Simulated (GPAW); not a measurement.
Records of electronic-structure calculations.

```
1T-BiTeI monolayer: simulated STM images
1.0
     4.41861    0.00000    0.00000
    -2.20930    3.82663    0.00000
     0.00000    0.00000   21.77240
I Bi Te
1 1 1
Direct
  0.66667 0.33333 0.41337
  0.00000 0.00000 0.50841
  0.33333 0.66667 0.58663
# method: GPAW, PAW setups; slab in vacuum (and 1 further level or step)
# program: GPAW 26.7.0
# settings of one run: mode pw, cutoff 400 eV, PBE, k mesh (9, 9), fermi-dirac smearing, smearing width 0.05 eV, nbands 160, dipole on, probe 6.8 Å, height 4 Å, vac 9 Å, STM (-0.5, 0.5) V
# cost: 2 runs, 13 min in all on 1 thread of Arm Neoverse V2, shared host (the runs of this entry)
# notes: The levels nearest the Fermi level on the mesh lie 1.51 eV apart, so the slab is gapped there: the smearing puts the Fermi level inside the gap, and from either face the ionisation energy is the work function plus 0.81 eV. Both are Kohn-Sham levels on the mesh, and semilocal gaps are too small, so the affinity tends to come out too large and the ionisation energy too small. The relaxation of atoms and cell ran in a fully periodic cell without the dipole layer, so the atoms of this polar layer felt a small spurious field. The layer’s cell and atoms come from the relaxation; spin-orbit coupling and temperature are left out.
# work function, upper and lower face (Fermi level placed in the gap by the smearing): 4.846 and 5.214 eV
# ionisation energy from the upper face (highest filled level on the mesh): 5.66 eV
# electron affinity from the upper face (lowest empty Kohn-Sham level on the mesh): 4.14 eV
# dipole along the normal: 0.0343 e Å
```

[Logs are printed without paths, hosts, clocks, repeated set-up lines and the standing remarks that a program may print on its own settings, such as how far it seeks lower states.]

[Hosts, paths, dates, database ids (printed as entryN), source tags and the programs' standing remarks are cut or masked in the printed files.]
